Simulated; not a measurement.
# Simulated STM of Pt(110)-(2x1)-Ce surface alloy, part 2 of 3

What would an STM show on Pt(110)-(2x1)-Ce surface alloy at several biases?

Plane-wave DFT, PBE-D3(BJ), built-in PAW (the session's first sound run).

So far, work function, upper face (eV): step 2 (relaxation) 2.69.

## Step 3: Band densities for the images

This step: plane-wave DFT, PBE-D3(BJ), built-in PAW; Tersoff-Hamann images.

In the Tersoff-Hamann model the current follows the density of the states between the Fermi level and the bias, at the tip's place. That density is a faint tail, so the mesh is dense, empty bands are added and converged tightly, and narrow windows give the spectrum.

Contents of input.yaml:

```yaml
crystal:
  lattice:
    - [3.92, 0.0, 0.0]
    - [0.0, 5.5437171645, 0.0]
    - [0.0, 0.0, 23.9317171645]
  atoms:
    - { symbol: Pt, position: [0.0, 0.0, 0.3551771877] }
    - { symbol: Pt, position: [0.0, 0.5, 0.3551771877] }
    - { symbol: Pt, position: [0.5, 0.25, 0.4130890075] }
    - { symbol: Pt, position: [0.5, 0.75, 0.4130890075] }
    - { symbol: Pt, position: [0.0, 0.0, 0.469644585] }
    - { symbol: Pt, position: [0.0, 0.5, 0.4752910612] }
    - { symbol: Pt, position: [0.5, 0.2546917729, 0.5366767093] }
    - { symbol: Pt, position: [0.5, 0.7453082271, 0.5366767093] }
    - { symbol: Pt, position: [0.0, 0.0, 0.5840704057] }
    - { symbol: Ce, position: [0.0, 0.5, 0.6022078075] }
kpoints:
  mp_grid: { grid: [16, 12, 1] }
hamiltonian:
  xc: pbe
  dispersion: d3bj
scf:
  occupations: { method: fermi_dirac, width: 0.05 }
  convergence: { dr2_threshold: 1.0e-09 }
  n_extra_bands: 22
efield:
  axis: 3
  dipole_correction: true
  ramp_position: 0.97
  ramp_width: 0.06
output:
  band_densities:
    - { e_range: [-0.2, 0] }
    - { e_range: [-0.7, 0] }
    - { e_range: [-1.5, 0] }
    - { e_range: [0, 0.2] }
    - { e_range: [0, 0.7] }
    - { e_range: [0, 1.5] }
    - { e_range: [-2.0, -1.8] }
    - { e_range: [-1.8, -1.6] }
    - { e_range: [-1.6, -1.4] }
    - { e_range: [-1.4, -1.2] }
    - { e_range: [-1.2, -1.0] }
    - { e_range: [-1.0, -0.8] }
    - { e_range: [-0.8, -0.6] }
    - { e_range: [-0.6, -0.4] }
    - { e_range: [-0.4, -0.2] }
    - { e_range: [0.2, 0.4] }
    - { e_range: [0.4, 0.6] }
    - { e_range: [0.6, 0.8] }
    - { e_range: [0.8, 1.0] }
    - { e_range: [1.0, 1.2] }
    - { e_range: [1.2, 1.4] }
    - { e_range: [1.4, 1.6] }
    - { e_range: [1.6, 1.8] }
    - { e_range: [1.8, 2.0] }
  band_residual_tolerance: 0.0001
  dos: { projected: true, e_range: [-5, 4] }
  write_potential: true
  write_density: true
  volumetric_format: npy
```

Run with:

```bash
$ dft run input.yaml --threads 4 --pin off --max-ram 6144MiB --backend cpu --events-out ev --progress --plain --runs-dir out
```

Numbers of over 12 decimals in the logs are rounded to 6 here.

Log:

```text
Ce: projections on atomic orbitals take those of the free atom [Kr 4d10] 4f1 5s2 5p6 5d1 6s2, of charge +0.00 (hamiltonian.pseudopotentials.projection_atoms); the dataset's partial waves leave at most 1.4e-5 of an orbital's norm unspanned inside its sphere
[...]
Crystal: 10 atoms, lattice volume = 520.069 Å³
Basis set: ecut = 420 eV, 10225 PW (Γ)
Bands: 109, of which v1, the nominal top of the filled ones, is band 87 counted from 1 (86 counted from 0)
Symmetry: 4 space group operations
[...]
k-points: 63 of 192
[...]
SCF iter   1: F=—  HF=-119286.814826 eV  |F-HF|=—  |Δ(HF+E_count)|=         —  Δρ=1.10e-2  dr2=4.24e0  ethr=1.77e-3  p=0.303 e·Å  D=1.06e-1 V/Å  ΔV_dip=-2.53 eV  dr2_dipole=1.01e0  V_vac-E_F(+/−)=2.60/5.12 eV  ⟨swp⟩=8.0  Hψ=28492  notcnv=0  defer=159
[...]
SCF iter  15: F=-119286.708709 eV  HF=-119286.708709 eV  |F-HF|=1.89e-10  |Δ(HF+E_count)|=   2.04e-9  Δρ=1.44e-7  dr2=2.87e-10  ethr=1.00e-12  p=0.330 e·Å  D=1.15e-1 V/Å  ΔV_dip=-2.74 eV  dr2_dipole=5.83e-12  V_vac-E_F(+/−)=2.70/5.45 eV  ⟨swp⟩=18.4  Hψ=23470  notcnv=0
SCF 1 converged in 15 iterations: F = -119286.708709 eV  dr2 = 2.87e-10
[...]
NSCF: frozen V_eff on 59 k-points
efield: sawtooth ramp at fractional position 0.9700 (kept from the solve that this one continues, or follows in the run), width 0.0600; the density the first Hamiltonian is built on has a dipole p = 0.330 e·Å; the dipole correction subtracts the counter field D = 1.15e-1 V/Å, which shifts the + side's vacuum level by -2.74 eV against the − side's; the planar-averaged density in the ramp window peaks in size at 2.0e-7 e/Å³
[...]
SCF converged after 15 iterations
Free energy (F): -119286.708709 eV
[...]
Internal energy: -119286.560834 eV  (E = F + TS)
E sigma→0 (E₀):  -119286.634771 eV
Entropy (-TS):   -0.147875 eV (-14.788 meV/atom)
Fermi energy:    4.145210 eV
Dipole field:    D = 0.114645 V/Å  (p = 0.329500 e·Å, saw-weighted, corrected)
Work function:   Φ+ = 2.7036 eV   Φ− = 5.4473 eV
[...]
--- Band table (eV; the first three rows and the last of 63) ---
  k-point 0: bands = [... 83 lower, 3.8680, 3.8752, 4.1518, 4.2867, 4.3936, 4.4732, 4.4888, 4.5163, ... 18 higher]
  k-point 1: bands = [... 83 lower, 3.8690, 3.9362, 4.1487, 4.2884, 4.3630, 4.4441, 4.4751, 4.4788, ... 18 higher]
  k-point 2: bands = [... 83 lower, 3.9647, 3.9807, 4.1653, 4.1845, 4.2561, 4.2980, 4.4435, 4.4624, ... 18 higher]
  k-point 62: bands = [... 83 lower, 3.3155, 3.3862, 3.8276, 4.0861, 4.1057, 4.3002, 4.4169, 4.4653, ... 18 higher]
--- Band densities, each state counted as filled ---
  window                                       electrons  max residual (eV)  cut levels
  e_range: [-0.2, 0]                            3.656250             5.1e-6           0
  e_range: [-0.7, 0]                           10.489583             5.1e-6           0
  e_range: [-1.5, 0]                           22.927083             5.1e-6           0
  e_range: [0, 0.2]                             3.364583             4.7e-5           0
  e_range: [0, 0.7]                            18.177083             4.9e-5           0
  e_range: [0, 1.5]                            21.510417             4.9e-5           0
  e_range: [-2, -1.8]                           3.395833             2.2e-6           0
  e_range: [-1.8, -1.6]                         2.895833             2.3e-6           0
  e_range: [-1.6, -1.4]                         3.822917             2.8e-6           0
  e_range: [-1.4, -1.2]                         3.031250             2.6e-6           0
  e_range: [-1.2, -1]                           2.791667             2.6e-6           0
  e_range: [-1, -0.8]                           2.802083             2.6e-6           0
  e_range: [-0.8, -0.6]                         3.395833             2.3e-6           0
  e_range: [-0.6, -0.4]                         1.916667             2.5e-6           0
  e_range: [-0.4, -0.2]                         3.208333             2.3e-6           0
  e_range: [0.2, 0.4]                           7.947917             3.5e-5           0
  e_range: [0.4, 0.6]                           5.708333             4.9e-5           0
  e_range: [0.6, 0.8]                           1.760417             3.6e-5           0
  e_range: [0.8, 1]                             0.687500             4.3e-5           0
  e_range: [1, 1.2]                             0.885417             4.4e-5           0
  e_range: [1.2, 1.4]                           0.854167             4.3e-5           0
  e_range: [1.4, 1.6]                           1.177083             4.7e-5           0
  e_range: [1.6, 1.8]                           1.385417             2.5e-5           0
  e_range: [1.8, 2]                             1.510417             6.5e-6           0
```

The job ended after 4.4 min (4 threads of Arm Neoverse V2, shared host; peak memory 3.9 GiB; 17 min of CPU time).

The column dr2 measures how far the density is from self-consistency, as an energy; F and HF (Harris–Foulkes) agree once it is small.

This step gave:

| Item | Value |
| --- | --- |
| energy at zero smearing | -119286.6348 eV |
| work function, upper face | 2.704 eV |
| work function, lower face | 5.447 eV |
| dipole along the normal | 0.3295 e·Å |
| decay constant at -0.2 V | 0.8344 Å⁻¹ |
| decay constant at -0.7 V | 0.8312 Å⁻¹ |
| decay constant at -1.5 V | 0.8595 Å⁻¹ |
| decay constant at +0.2 V | 0.8462 Å⁻¹ |
| decay constant at +0.7 V | 0.8158 Å⁻¹ |
| decay constant at +1.5 V | 0.5872 Å⁻¹ |
| step between the vacuum levels | -2.744 eV |

Tip height over the top atom over a1 and a2. Constant current at the density 2.672e-04 e/Å^3, sample bias +0.2 V.

Ten even steps from '0' (2.19 Å) to '9' (2.75 Å):
```
999887765443222234456778899
888877665443322334456677888
877776655443333334455667777
666665554444444444445556666
554444444445555554444444445
332222334556666665543322223
111001234667788776643210011
111000235678899887653200011
211000246789999998764200011
221000246789999998764200012
211000246789999998764200011
111000235678899887653200011
111001234667788776643210011
332222334556666665543322223
554444444445555554444444445
666665554444444444445556666
877776655443333334455667777
888877665443322334456677888
999887765443222234456778899
999887765443222234456778899
```
Columns: a1 from 0 to 0.963; rows upwards: a2 from 0 to 0.95.

Tip height over the top atom over a1 and a2. Constant current at the density 1.871e-04 e/Å^3, sample bias +0.7 V.

Values in Å, 12 rows by 16 columns, each cell a mean:
```
3.89 3.88 3.87 3.86 3.84 3.83 3.81 3.80 3.80 3.81 3.82 3.83 3.85 3.87 3.88 3.88
3.93 3.92 3.92 3.91 3.90 3.89 3.88 3.87 3.87 3.87 3.88 3.89 3.90 3.91 3.92 3.92
3.98 3.98 3.98 3.98 3.97 3.97 3.96 3.96 3.96 3.96 3.96 3.97 3.97 3.98 3.98 3.98
4.05 4.05 4.05 4.05 4.05 4.05 4.05 4.05 4.05 4.05 4.05 4.05 4.05 4.05 4.05 4.05
4.10 4.10 4.10 4.10 4.10 4.11 4.11 4.11 4.11 4.11 4.11 4.11 4.10 4.10 4.10 4.10
4.12 4.12 4.12 4.13 4.13 4.13 4.14 4.14 4.14 4.14 4.14 4.13 4.13 4.12 4.12 4.12
4.11 4.11 4.11 4.11 4.12 4.12 4.12 4.13 4.13 4.13 4.12 4.12 4.12 4.11 4.11 4.11
4.07 4.07 4.07 4.07 4.07 4.08 4.08 4.08 4.08 4.08 4.08 4.08 4.07 4.07 4.07 4.07
4.01 4.01 4.01 4.01 4.01 4.01 4.00 4.00 4.00 4.00 4.00 4.01 4.01 4.01 4.01 4.01
3.95 3.94 3.94 3.93 3.92 3.91 3.91 3.90 3.90 3.90 3.91 3.92 3.93 3.93 3.94 3.94
3.90 3.90 3.89 3.87 3.86 3.85 3.83 3.83 3.82 3.83 3.84 3.85 3.87 3.88 3.89 3.90
3.88 3.87 3.86 3.85 3.83 3.81 3.80 3.79 3.78 3.79 3.80 3.82 3.84 3.85 3.87 3.87
```
Columns: a1 from 0 to 0.963; rows upwards: a2 from 0 to 0.95.

Tip height over the top atom over a1 and a2. Constant current at the density 5.647e-05 e/Å^3, sample bias -0.2 V.

Ten even steps from '_' (3.75 Å) to '@' (4.21 Å):
```
@@@@@@@@@@%%%%%%####****************####%%%%%%@@@@@@@@
@@@@@@@@%%%%%%####******++++++++******####%%%%%%@@@@@@
%%%%%%%%%%%%####******++++++++++++******####%%%%%%%%%%
%%%%########******++++============++++******########%%
####********++++++======--------======++++++********##
++++++++++++======------::::::::------======++++++++++
==========------::::::::........::::::::------========
------::::::::::........________........::::::::::----
::::::..........________________________..........::::
..............____________________________............
::::::..........________________________..........::::
------::::::::::........________........::::::::::----
==========------::::::::........::::::::------========
++++++++++++======------::::::::------======++++++++++
####********++++++======--------======++++++********##
%%%%########******++++============++++******########%%
%%%%%%%%%%%%####******++++++++++++******####%%%%%%%%%%
@@@@@@@@%%%%%%####******++++++++******####%%%%%%@@@@@@
@@@@@@@@@@%%%%%%####****************####%%%%%%@@@@@@@@
@@@@@@@@@@@@%%%%####****************####%%%%@@@@@@@@@@
```
Columns: a1 from 0 to 0.963; rows upwards: a2 from 0 to 0.95.

Tip height over the top atom over a1 and a2. Constant current at the density 1.318e-04 e/Å^3, sample bias -1.5 V.

Ten even steps from '0' (3.85 Å) to '9' (4.15 Å):
```
999998877655555555677889999
999988776655444455667788999
888887766554444445566778888
877776655444333344455667777
666665554433322333445556666
555554433322222222333445555
444433322211111111222333444
333322221110000001112222333
222221111000000000011112222
222211110000000000001111222
222221111000000000011112222
333322221110000001112222333
444433322211111111222333444
555554433322222222333445555
666665554433322333445556666
877776655444333344455667777
888887766554444445566778888
999988776655444455667788999
999998877655555555677889999
999998877665555556677889999
```
Columns: a1 from 0 to 0.963; rows upwards: a2 from 0 to 0.95.

Density over a1 and a2. Constant height 4 Å over the top atom, sample bias -0.7 V.

Ten even steps from '_' (0.81 × 1e-4 e/Å³) to '@' (1.47 × 1e-4 e/Å³):
```
@@@@@@@@%%%%##****++++============++++****##%%%%@@@@@@
@@@@%%%%%%####**++++======----======++++**####%%%%%%@@
%%%%%%####****++++====------------====++++****####%%%%
######****++++====--------::::--------====++++****####
**++++++++======----::::::::::::::::----======++++++++
==========------::::::............::::::------========
--------::::::::..........____..........::::::::------
::::::::::........____________________........::::::::
..............____________________________............
............________________________________..........
..............____________________________............
::::::::::........____________________........::::::::
--------::::::::..........____..........::::::::------
==========------::::::............::::::------========
**++++++++======----::::::::::::::::----======++++++++
######****++++====--------::::--------====++++****####
%%%%%%####****++++====------------====++++****####%%%%
@@@@%%%%%%####**++++======----======++++**####%%%%%%@@
@@@@@@@@%%%%##****++++============++++****##%%%%@@@@@@
@@@@@@@@%%%%##****++++============++++****##%%%%@@@@@@
```
Columns: a1 from 0 to 0.963; rows upwards: a2 from 0 to 0.95.

Table of local density of states 4 A over the top atom by energy, zero at the Fermi level; values in e/(Å³ eV):

| energy (eV) | mean over the cell | over Ce (atom 10) | over Pt (atom 9) |
| --- | --- | --- | --- |
| -1.90 | 1.8e-5 | 1.4e-5 | 2.9e-5 |
| -1.70 | 2.2e-5 | 1.9e-5 | 2.9e-5 |
| -1.50 | 3.0e-5 | 2.3e-5 | 3.8e-5 |
| -1.30 | 3.0e-5 | 2.6e-5 | 4.0e-5 |
| -1.10 | 1.9e-5 | 2.1e-5 | 2.1e-5 |
| -0.90 | 4.2e-5 | 4.8e-5 | 3.9e-5 |
| -0.70 | 4.0e-5 | 4.4e-5 | 4.3e-5 |
| -0.50 | 2.7e-5 | 2.6e-5 | 3.1e-5 |
| -0.30 | 2.0e-4 | 1.9e-4 | 2.6e-4 |
| -0.10 | 2.8e-4 | 2.2e-4 | 4.1e-4 |
| 0.10 | 1.1e-4 | 7.0e-5 | 1.3e-4 |
| 0.30 | 3.8e-4 | 4.6e-4 | 2.7e-4 |
| 0.50 | 3.4e-4 | 4.8e-4 | 2.7e-4 |
| 0.70 | 2.1e-4 | 2.0e-4 | 2.0e-4 |
| 0.90 | 1.7e-4 | 1.7e-4 | 2.0e-4 |
| 1.10 | 0.00294 | 0.00363 | 0.00258 |
| 1.30 | 0.00209 | 0.00272 | 0.00181 |
| 1.50 | 0.00499 | 0.00815 | 0.00241 |
| 1.70 | 0.00498 | 0.00792 | 0.00238 |
| 1.90 | 0.00262 | 0.00330 | 0.00205 |

States from 0 to 1.5 eV. Planar mean of the window's density against height over the top atom:

```
height over the top atom (Å)  planar mean of the window's density (e/Å³)
                        1.50                                      0.0230
                        1.75                                      0.0168
                        2.00                                      0.0127
                        2.25                                     0.00964
                        2.50                                     0.00734
                        2.75                                     0.00558
                        3.00                                     0.00423
                        3.25                                     0.00320
                        3.50                                     0.00241
                        3.75                                     0.00181
                        4.00                                     0.00135
                        4.25                                     0.00101
                        4.50                                      7.5e-4
                        4.75                                      5.5e-4
                        5.00                                      4.0e-4
                        5.25                                      2.9e-4
                        5.50                                      2.1e-4
                        5.75                                      1.5e-4
                        6.00                                      1.1e-4
                        6.25                                      8.0e-5
                        6.50                                      5.7e-5
                        6.75                                      4.1e-5
                        7.00                                      2.9e-5
                        7.25                                      2.1e-5
```

Projected DOS per atom over height of the atomic layer and energy from the Fermi level. Layers: Pt2 Pt2 Pt2 Pt2 CePt from below.

Ten even steps from '_' (0.1 states/eV) to '@' (12.8 states/eV), each cell a mean:
```
__________
__________
__________
__________
__________
________..
__________
__________
________@@
....____--
....______
......____
..__..____
..........
..____..__
..__......
..__....__
........__
....__..__
__..__..__
__..__..__
__..__..__
```
Columns: height of the atomic layer (Å) from 8.5 to 14.2 (not evenly spaced); rows upwards: energy from the Fermi level (eV) from -4.97 to 3.92.

Band density in the cb plane at fractional x = 0.000, with atoms of Pt and Ce within 0.2 Å of it.

Ten steps, logarithmic in the rise over the least value, from '0' (0.00 Å⁻³) to '9' (0.31 Å⁻³), each cell a mean:
```
12468999961688887514555554321000000000000000
01356787641357754311232344321000000000000000
01223354310124431100111333221000000000000000
00111122100011111000111333211000000000000000
00123444310023432100122332210000000000000000
00235777630135664211246642100000000000000000
01246888741146765212479974100000000000000000
01246888741145765312579975200000000000000000
01246888741146764211357752100000000000000000
00134666420124553101134442110000000000000000
00112222200011221000112333210000000000000000
01122232210012321000111333211000000000000000
01244576420236643200122343321000000000000000
12467888751567876412444454321000000000000000
12479999961699898515665664321000000000000000
```
Columns run along c (16.0 Å, from fractional 0.26 to 0.93 of the cell), rows up along b (5.5 Å). Atoms in or near the plane, at fractional coordinates: Pt at (0.36, 0.00), Pt at (0.36, 0.50), Pt at (0.47, 0.00), Pt at (0.48, 0.50), Pt at (0.58, 0.00), Ce at (0.60, 0.50).

Band density in the cb plane at fractional x = 0.000, with atoms of Pt and Ce within 0.2 Å of it.

Ten steps, logarithmic in the rise over the least value, from '0' (0.00 Å⁻³) to '9' (0.73 Å⁻³), each cell a mean:
```
02468999851588887414665554321000000000000000
01346787641367765311333443211000000000000000
01233454320134542100112333211000000000000000
01122222210012221100112332210000000000000000
01234555420124443111122332110000000000000000
01346788741246775311235542100000000000000000
02368999862267876422368863100000000000000000
02468999962267876422479974100000000000000000
01357888851257876321257752100000000000000000
01245666530135654211123432100000000000000000
01123333210012322101112332110000000000000000
01123333210123322100112333210000000000000000
01245676530246654201223343211000000000000000
02357888851478876413554554321000000000000000
12468999961699898415766554321000000000000000
```
Columns run along c (16.0 Å, from fractional 0.26 to 0.93 of the cell), rows up along b (5.5 Å). Atoms in or near the plane, at fractional coordinates: Pt at (0.36, 0.00), Pt at (0.36, 0.50), Pt at (0.47, 0.00), Pt at (0.48, 0.50), Pt at (0.58, 0.00), Ce at (0.60, 0.50).

Band density in the cb plane at fractional x = 0.000, with atoms of Pt and Ce within 0.2 Å of it.

Ten steps, logarithmic in the rise over the least value, from '0' (0.0 Å⁻³) to '9' (1.4 Å⁻³), each cell a mean:
```
01358989852588887325776654210000000000000000
01246878741467775313555543210000000000000000
01234555420234543101233432210000000000000000
01123333210012222100112332110000000000000000
01234555421134443211112332100000000000000000
01346778742257776322235542100000000000000000
01368989962368887532368863100000000000000000
02368999962378887533468863100000000000000000
01357888852267786432246652100000000000000000
01245666531145664211123432100000000000000000
01123443210123332111112322110000000000000000
01123443210123332100123332110000000000000000
01245666531356664212444443210000000000000000
01357989852478886324666653210000000000000000
01358999862589987425787654210000000000000000
```
Columns run along c (16.0 Å, from fractional 0.26 to 0.93 of the cell), rows up along b (5.5 Å). Atoms in or near the plane, at fractional coordinates: Pt at (0.36, 0.00), Pt at (0.36, 0.50), Pt at (0.47, 0.00), Pt at (0.48, 0.50), Pt at (0.58, 0.00), Ce at (0.60, 0.50).

By hand: a state at energy E under a flat barrier decays with κ = 0.512 √(barrier in eV) Å⁻¹. For the window at +0.2 V the mean barrier is 2.70 − (+0.10) = 2.60 eV, so κ = 0.83 Å⁻¹ for states at the zone centre; the fit gives 0.85 Å⁻¹. The two agree.

Over the biases and setpoints the corrugation runs from 0.30 to 1.2 Å.

[end of part 2 of 3]

[Logs are printed without paths, hosts, clocks, repeated set-up lines and the standing remarks that a program may print on its own settings, such as how far it seeks lower states.]

[Hosts, paths, dates, database ids (printed as entryN), source tags and the programs' standing remarks are cut or masked in the printed files.]
